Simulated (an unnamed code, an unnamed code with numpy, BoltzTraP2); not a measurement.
# Band extrema and thermoelectric coefficients of LiLaO2 (invented, alpha-NaFeO2 type), part 4 of 4

How do electrons and holes move in LiLaO2 (invented, alpha-NaFeO2 type)? Find the band edges, their curvature and the transport coefficients against doping.

unnamed code; DFT PBE, scalar-relativistic, plane waves, PAW.

So far. Step 9 (Curvature at the band edges): The refined gap is 4.084 eV, 59 meV under the value on the ground-state mesh, which misses an extremum. Spin–orbit coupling is left out, and with these heavy atoms it can move the edges and change the masses. Step 10 (Transport from the interpolated bands): The thermal density-of-states mass of electrons, 5.7 mₑ, differs from 4.5 mₑ from the curvature and the valley count: higher valleys or non-parabolic bands add states within kT.

## (11) The same bands in BoltzTraP2

A public code on the same bands checks the own sums.

This step: DFT PBE, scalar-relativistic, plane waves, PAW; rigid bands, constant relaxation time (BoltzTraP2 26.3.1).

On the command line:

```sh
> btp2 -vv -n 2 interpolate -m 5 -e -0.15 -E 0.15 boltztrap.boltztrap
> btp2 -vv -n 2 integrate interpolation.bt2 300:801:250
```

Numbers of over 12 decimals in the logs are rounded to 6 here.

What it wrote:

```text
[... loader messages cut ...]
INFO    │ successfully loaded a VASP calculation
INFO    │ Fermi energy: 0.338139
INFO    │ Number of independent second-order linear response tensors: 2
INFO    │ Nvalence (before BANDANA) = 26.0
INFO    │ BANDANA output
INFO    │ 7 0.160785 0.195052 True
INFO    │ 8 0.183901 0.213564 True
INFO    │ 9 0.183901 0.228366 True
INFO    │ 10 0.200892 0.239734 True
INFO    │ 11 0.223991 0.254148 True
INFO    │ 12 0.234153 0.263102 True
INFO    │ 13 0.413175 0.438459 True
INFO    │ 14 0.433140 0.461457 True
INFO    │ 15 0.442837 0.462595 True
INFO    │ 16 0.456152 0.465798 True
INFO    │ 17 0.461221 0.476053 True
INFO    │ 18 0.462463 0.479477 True
INFO    │ 19 0.470866 0.483218 True
INFO    │ 20 0.478636 0.492446 True
INFO    │ 21 0.482703 0.508108 True
INFO    │ 22 0.484559 0.564676 True
INFO    │ Nvalence (after BANDANA chops off low and high lying bands) = 12.0
INFO    │ there are 580 irreducible k points in the input
INFO    │ 2900 irreducible k points have been requested
INFO    │ 12 unique rotations
INFO    │ 34800 total k points in the sphere
INFO    │ 3061 irreducible k points have been generated
INFO    │ the interpolation took 0.994 s
INFO    │ about to save the results to <dir>
INFO    │ saving the results took 0.195 s
INFO    │ successfully loaded a BT2 calculation
INFO    │ Fermi energy: 0.338139
INFO    │ sucessfully loaded interpolation.bt2
INFO    │ rebuilding the bands took 1.21 s
INFO    │ computing the DOS took 0.845 s
INFO    │ smoothing the DOS took 0.000538 s
INFO    │ Temperatures: [300. 550. 800.]
INFO    │ Fermi level from DFT: 0.338139
INFO    │ Refined Fermi level: 0.338111
INFO    │ Intrinsic chemical potential for each T: [0.33811102 0.33811102 0.33811102]
INFO    │ Chemical potentials: [0.18428568 0.18476045 0.18523522 0.18570999 0.18618475 0.18665952
INFO    │  ...
INFO    │ computing the FD moments took 0.197 s
INFO    │ trace output file: interpolation.trace
INFO    │ conductivity/seebeck output file: interpolation.condtens
INFO    │ Hall coefficient output file: interpolation.halltens
INFO    │ JSON output file: interpolation.btj
```

It took 6.6 s on 2 threads of Arm Neoverse V2, shared host; peak memory 0.86 GiB; 8.5 s of CPU time.

Resolved: 1.6 or more steps of the interpolation mesh to the thermal or Fermi wavevector, and some 400 points in the thermal shell; interpolated between the rows of .condtens and .halltens to the stated doping; y agrees with x. Transport, by row:

```
T (K)  doping (cm^-3, + holes)  mu - E_VBM (eV)  S x (uV/K)  S z (uV/K)  sigma/tau x (1/(Ω m s))  sigma/tau z (1/(Ω m s))  kappa_e/tau x (W/(m K s))  kappa_e/tau z (W/(m K s))  R_H xyz, B along z (cm³/C)  resolved by the mesh
  300                 -1.00e21            4.128      -184.1      -148.7                  8.65e18                  1.15e19                    5.77e13                    5.85e13                    -0.00344                   yes
  300                 -3.00e20            4.086      -265.5      -233.8                  2.69e18                  3.88e18                    1.85e13                    1.99e13                     -0.0126                   yes
  300                 -1.00e20            4.053      -350.8        -321                  9.11e17                  1.35e18                    6.32e12                    6.89e12                     -0.0393                   yes
  300                 -3.00e19            4.021      -450.9      -421.9                  2.75e17                  4.11e17                    1.91e12                    2.10e12                      -0.133                   yes
  300                 -1.00e19            3.992      -544.4      -515.7                  9.19e16                  1.38e17                    6.38e11                    7.01e11                      -0.401                   yes
  300                 -1.00e18            3.932      -742.2      -713.7                  9.20e15                  1.38e16                    6.36e10                    7.02e10                       -4.02                   yes
  300                  1.00e18           0.1312       668.5       673.3                  2.68e16                  1.85e16                    1.68e11                    1.22e11                        4.53                   yes
  300                  1.00e19           0.0712       470.8       475.8                  2.68e17                  1.85e17                    1.68e12                    1.22e12                       0.452                   yes
  300                  3.00e19           0.0418       377.7       382.8                  8.03e17                  5.55e17                    5.06e12                    3.67e12                        0.15                   yes
  300                  1.00e20           0.0072       278.9       284.4                  2.66e18                  1.85e18                    1.69e13                    1.23e13                      0.0443                   yes
  300                  3.00e20            -0.03       196.3       202.2                  7.89e18                  5.53e18                    5.09e13                    3.70e13                      0.0143                   yes
  300                  1.00e21          -0.0853       122.8       128.6                  2.50e19                  1.81e19                    1.67e14                    1.22e14                       0.004                   yes
  550                 -1.00e21            4.086      -258.8      -207.3                  7.98e18                  8.26e18                    7.23e13                    4.99e13                    -0.00188                   yes
  550                 -3.00e20            4.022      -356.8      -306.3                  2.44e18                  2.67e18                    2.26e13                    1.62e13                    -0.00736                   yes
  550                 -1.00e20            3.968      -449.5      -399.3                  8.16e17                  9.12e17                    7.65e12                    5.52e12                     -0.0231                   yes
  550                 -3.00e19             3.91      -552.5      -502.4                  2.46e17                  2.76e17                    2.31e12                    1.67e12                     -0.0782                   yes
  550                 -1.00e19            3.858      -646.9      -596.9                  8.19e16                  9.22e16                    7.69e11                    5.58e11                      -0.236                   yes
  550                 -1.00e18            3.749      -845.2      -795.2                  8.19e15                  9.23e15                    7.69e10                    5.58e10                       -2.36                   yes
  550                  1.00e18           0.2952       771.3         778                  2.39e16                  1.72e16                    2.61e11                    1.93e11                        4.04                   yes
  550                  1.00e19           0.1859       573.3       579.9                  2.39e17                  1.72e17                    2.63e12                    1.93e12                       0.403                   yes
  550                  3.00e19           0.1333       479.1       485.7                  7.15e17                  5.17e17                    7.87e12                    5.80e12                       0.134                   yes
  550                  1.00e20           0.0745       377.2       383.7                  2.37e18                  1.72e18                    2.61e13                    1.93e13                        0.04                   yes
  550                  3.00e20           0.0177       287.3       293.6                  7.02e18                  5.11e18                    7.76e13                    5.72e13                      0.0131                   yes
  550                  1.00e21          -0.0537       197.5       202.9                  2.24e19                  1.65e19                    2.49e14                    1.84e14                      0.0037                   yes
  800                 -1.00e21            4.031        -292      -237.9                  7.26e18                  6.13e18                    6.89e13                    3.74e13                    -8.18e-5                   yes
  800                 -3.00e20            3.943      -394.2      -340.5                  2.21e18                  1.94e18                    2.12e13                    1.18e13                     -0.0013                   yes
  800                 -1.00e20            3.866      -488.4      -434.8                  7.38e17                  6.58e17                    7.12e12                    3.98e12                    -0.00478                   yes
  800                 -3.00e19            3.782        -592      -538.4                  2.22e17                  1.99e17                    2.14e12                    1.20e12                      -0.017                   yes
  800                 -1.00e19            3.706      -686.6        -633                  7.39e16                  6.63e16                    7.14e11                    4.00e11                     -0.0518                   yes
  800                 -1.00e18            3.547      -884.9      -831.3                  7.40e15                  6.64e15                    7.09e10                    3.99e10                       -0.52                   yes
  800                  1.00e18           0.4829       833.8       838.9                  2.09e16                  1.55e16                    2.98e11                    2.20e11                        3.67                   yes
  800                  1.00e19            0.324       635.6       640.7                  2.08e17                  1.54e17                    2.99e12                    2.21e12                       0.367                   yes
  800                  3.00e19           0.2479       541.2       546.3                  6.25e17                  4.63e17                    8.97e12                    6.63e12                       0.122                   yes
  800                  1.00e20           0.1639       438.3       443.3                  2.08e18                  1.54e18                    2.98e13                    2.20e13                      0.0364                   yes
  800                  3.00e20           0.0851       345.9       350.7                  6.16e18                  4.58e18                    8.85e13                    6.54e13                       0.012                   yes
  800                  1.00e21          -0.0075       249.3       253.4                  1.98e19                  1.49e19                    2.85e14                    2.11e14                     0.00342                   yes
```

Where its mesh resolves the carriers it lies within 2 µV/K of the own sums, in the mean over directions.

## (12) Transport again, with the gap or the interpolation changed

Another number of star functions tests whether the interpolation has settled.

This step: DFT PBE, scalar-relativistic, plane waves, PAW (unnamed code with numpy post-processing).

Mean of the diagonal. The Seebeck coefficient by n-type doping:

```
n-type doping (cm^-3)  300 K (μV/K)  600 K (μV/K)  900 K (μV/K)
               1.0e17          -933         -1038         -1074
               1.0e18          -734          -839          -876
               3.0e18          -640          -744          -781
               1.0e19          -536          -641          -678
               3.0e19          -443          -546          -583
               1.0e20          -342          -443          -479
               3.0e20          -255          -350          -385
               1.0e21          -172          -250          -282
```

Mean of the diagonal. Table of Seebeck coefficient by p-type doping:

| p-type doping (cm^-3) | 300 K (μV/K) | 600 K (μV/K) | 900 K (μV/K) |
| --- | --- | --- | --- |
| 1.0e17 | 868 | 987 | 1052 |
| 1.0e18 | 669 | 789 | 854 |
| 3.0e18 | 575 | 694 | 759 |
| 1.0e19 | 472 | 590 | 656 |
| 3.0e19 | 378 | 496 | 561 |
| 1.0e20 | 280 | 394 | 458 |
| 3.0e20 | 198 | 303 | 365 |
| 1.0e21 | 125 | 212 | 266 |

Settings: bands on 18×18×18 points, 1329 star functions (2 a point), sums on 88×88×88; no shift of the gap.

For p-type 1e18 cm⁻³ at 900 K the Seebeck coefficient goes from 854 to 854 µV/K.

## (13) A request that does not fit, k-mesh 10×10×10

In this try the input is made faulty on purpose, to show what that does.

An input tried on the way.

This step: DFT PBE, scalar-relativistic, plane waves, PAW (unnamed code).

input.yaml reads:

```yaml
crystal:
  lattice:
    - [1.8198819584, 1.0507093386, 5.1114468042]
    - [-1.8198819584, 1.0507093386, 5.1114468042]
    - [0.0, -2.1014186772, 5.1114468042]
  atoms:
    - { symbol: Li, position: [1.0, 0.0, 0.0] }
    - { symbol: La, position: [0.5, 0.5, 0.5] }
    - { symbol: O, position: [0.2467036972, 0.2467036972, 0.2467036972] }
    - { symbol: O, position: [0.7532963028, 0.7532963028, 0.7532963028] }
kpoints:
  mp_grid: { grid: [10, 10, 10] }
hamiltonian:
  xc: pbe
scf:
  occupations: { method: fermi_dirac, width: 0.05, conduction_electrons: -0.2 }
output:
  forces: true
  stress: true
  eigenvalues: true
```

On the command line:

```sh
> dft run input.yaml --threads 2 --pin off --max-ram 5120MiB --backend cpu --events-out ev --progress --plain --runs-dir out
```

What it wrote:

```text
Error: invalid value for `scf.occupations.conduction_electrons`: must be finite and ≥ 0.01; got -0.2
```

Wall time 0.02 s (2 threads); peak memory 0.03 GiB.

The program refused the input before any cycle.

The program's message: “Error: invalid value for `scf.occupations.conduction_electrons`: must be finite and ≥ 0.01; got -0.2”

The fault put into the input: a negative number of excited electrons.

## (14) Another input tried

In this try the input is made faulty on purpose, to show what that does.

input.yaml, as its differences from that of step 13:

```diff
@@ -15,3 +15,3 @@
 scf:
-  occupations: { method: fermi_dirac, width: 0.05, conduction_electrons: -0.2 }
+  occupations: { method: fixed }
 output:
@@ -20 +20,5 @@
   eigenvalues: true
+phonons:
+  method: dfpt
+  qpoints: [[0, 0, 0]]
+  electron_phonon_deformation_potentials: { window_half_width: 1.0 }
```

What it wrote:

```text
Error: phonons.electron_phonon_deformation_potentials: without scf.occupations: <smearing|tetrahedron|explicit> — under fixed occupations the pass over k and k+q converges the filled bands alone, so the bands above them are not fit to be written, and the export is of the bands about the Fermi level of a smeared state; use a smeared scf.occupations method
```

The job ended after 0.02 s (2 threads; peak memory 0.031 GiB).

The input was rejected at the start.

The program's message: “Error: phonons.electron_phonon_deformation_potentials: without scf.occupations: <smearing|tetrahedron|explicit> — under fixed occupations the pass over k and k+q converges the filled bands alone, so t …”

The fault put into the input: the export needs empty bands converged at k and k + q, which fixed occupations do not give.

## (15) Results

| Quantity | Value |
| --- | --- |
| gap | 4.084 eV, indirect |
| valence-band maximum | L |
| conduction-band minimum | F |
| electron masses (mₑ) | 1.29, 1.77, 4.34 |
| electron valleys | 3 |
| hole masses (mₑ) | 0.505, 1.59, 3.34 |
| hole valleys | 3 |
| Seebeck coefficient at 300 K, n-type 1e19 cm⁻³ (x, y, z) | -546, -546, -517 µV/K |
| Seebeck coefficient at 300 K, p-type 1e19 cm⁻³ (x, y, z) | 470, 470, 476 µV/K |

In words: LiLaO2 (invented, alpha-NaFeO2 type) has an indirect gap of 4.08 eV at this level, from L to F, with conductivity masses of 1.9 mₑ (from the curvature) for electrons and 1.0 mₑ for holes. The thermal electron mass at 300 K is 2.6 mₑ, far from the curvature value, so the band is not a simple parabola over kT or further valleys take part. The conduction valley is strongly anisotropic: its heaviest mass is 3.4 times its lightest. At 1e20 cm⁻³ and 300 K the power factor over τ is larger for holes, by a factor of 1.5; equal relaxation times are assumed, which favours heavy bands. BoltzTraP2 and the finer own interpolation differ by 1 µV/K in the median over 12 shared points, 2 at most. Between 1e17 and 1e18 cm⁻³ the Seebeck coefficient of holes falls by 198 µV/K, the (k/e) ln 10 = 198 µV/K a decade of a non-degenerate gas. Semilocal functionals usually give gaps that are too small, and light masses that are too light along with them. Spin–orbit coupling is left out, which can shift and split bands of the heavier elements. The structure was built on a prototype and is not known to exist; its stability against other structures was not tested. A zone-centre mode is imaginary: this structure is unstable and would distort. Heavy hole masses rest on level differences of a few meV, which the changing plane-wave count disturbs at this cutoff; they can be off by a quarter.

[Launcher and loader lines and one remark on files are left out of these logs.]

[Logs are printed without paths, hosts, clocks, repeated set-up lines and the standing remarks that a program may print on its own settings, such as how far it seeks lower states.]

[Hosts, paths, dates, database ids (printed as entryN), source tags and the programs' standing remarks are cut or masked in the printed files.]
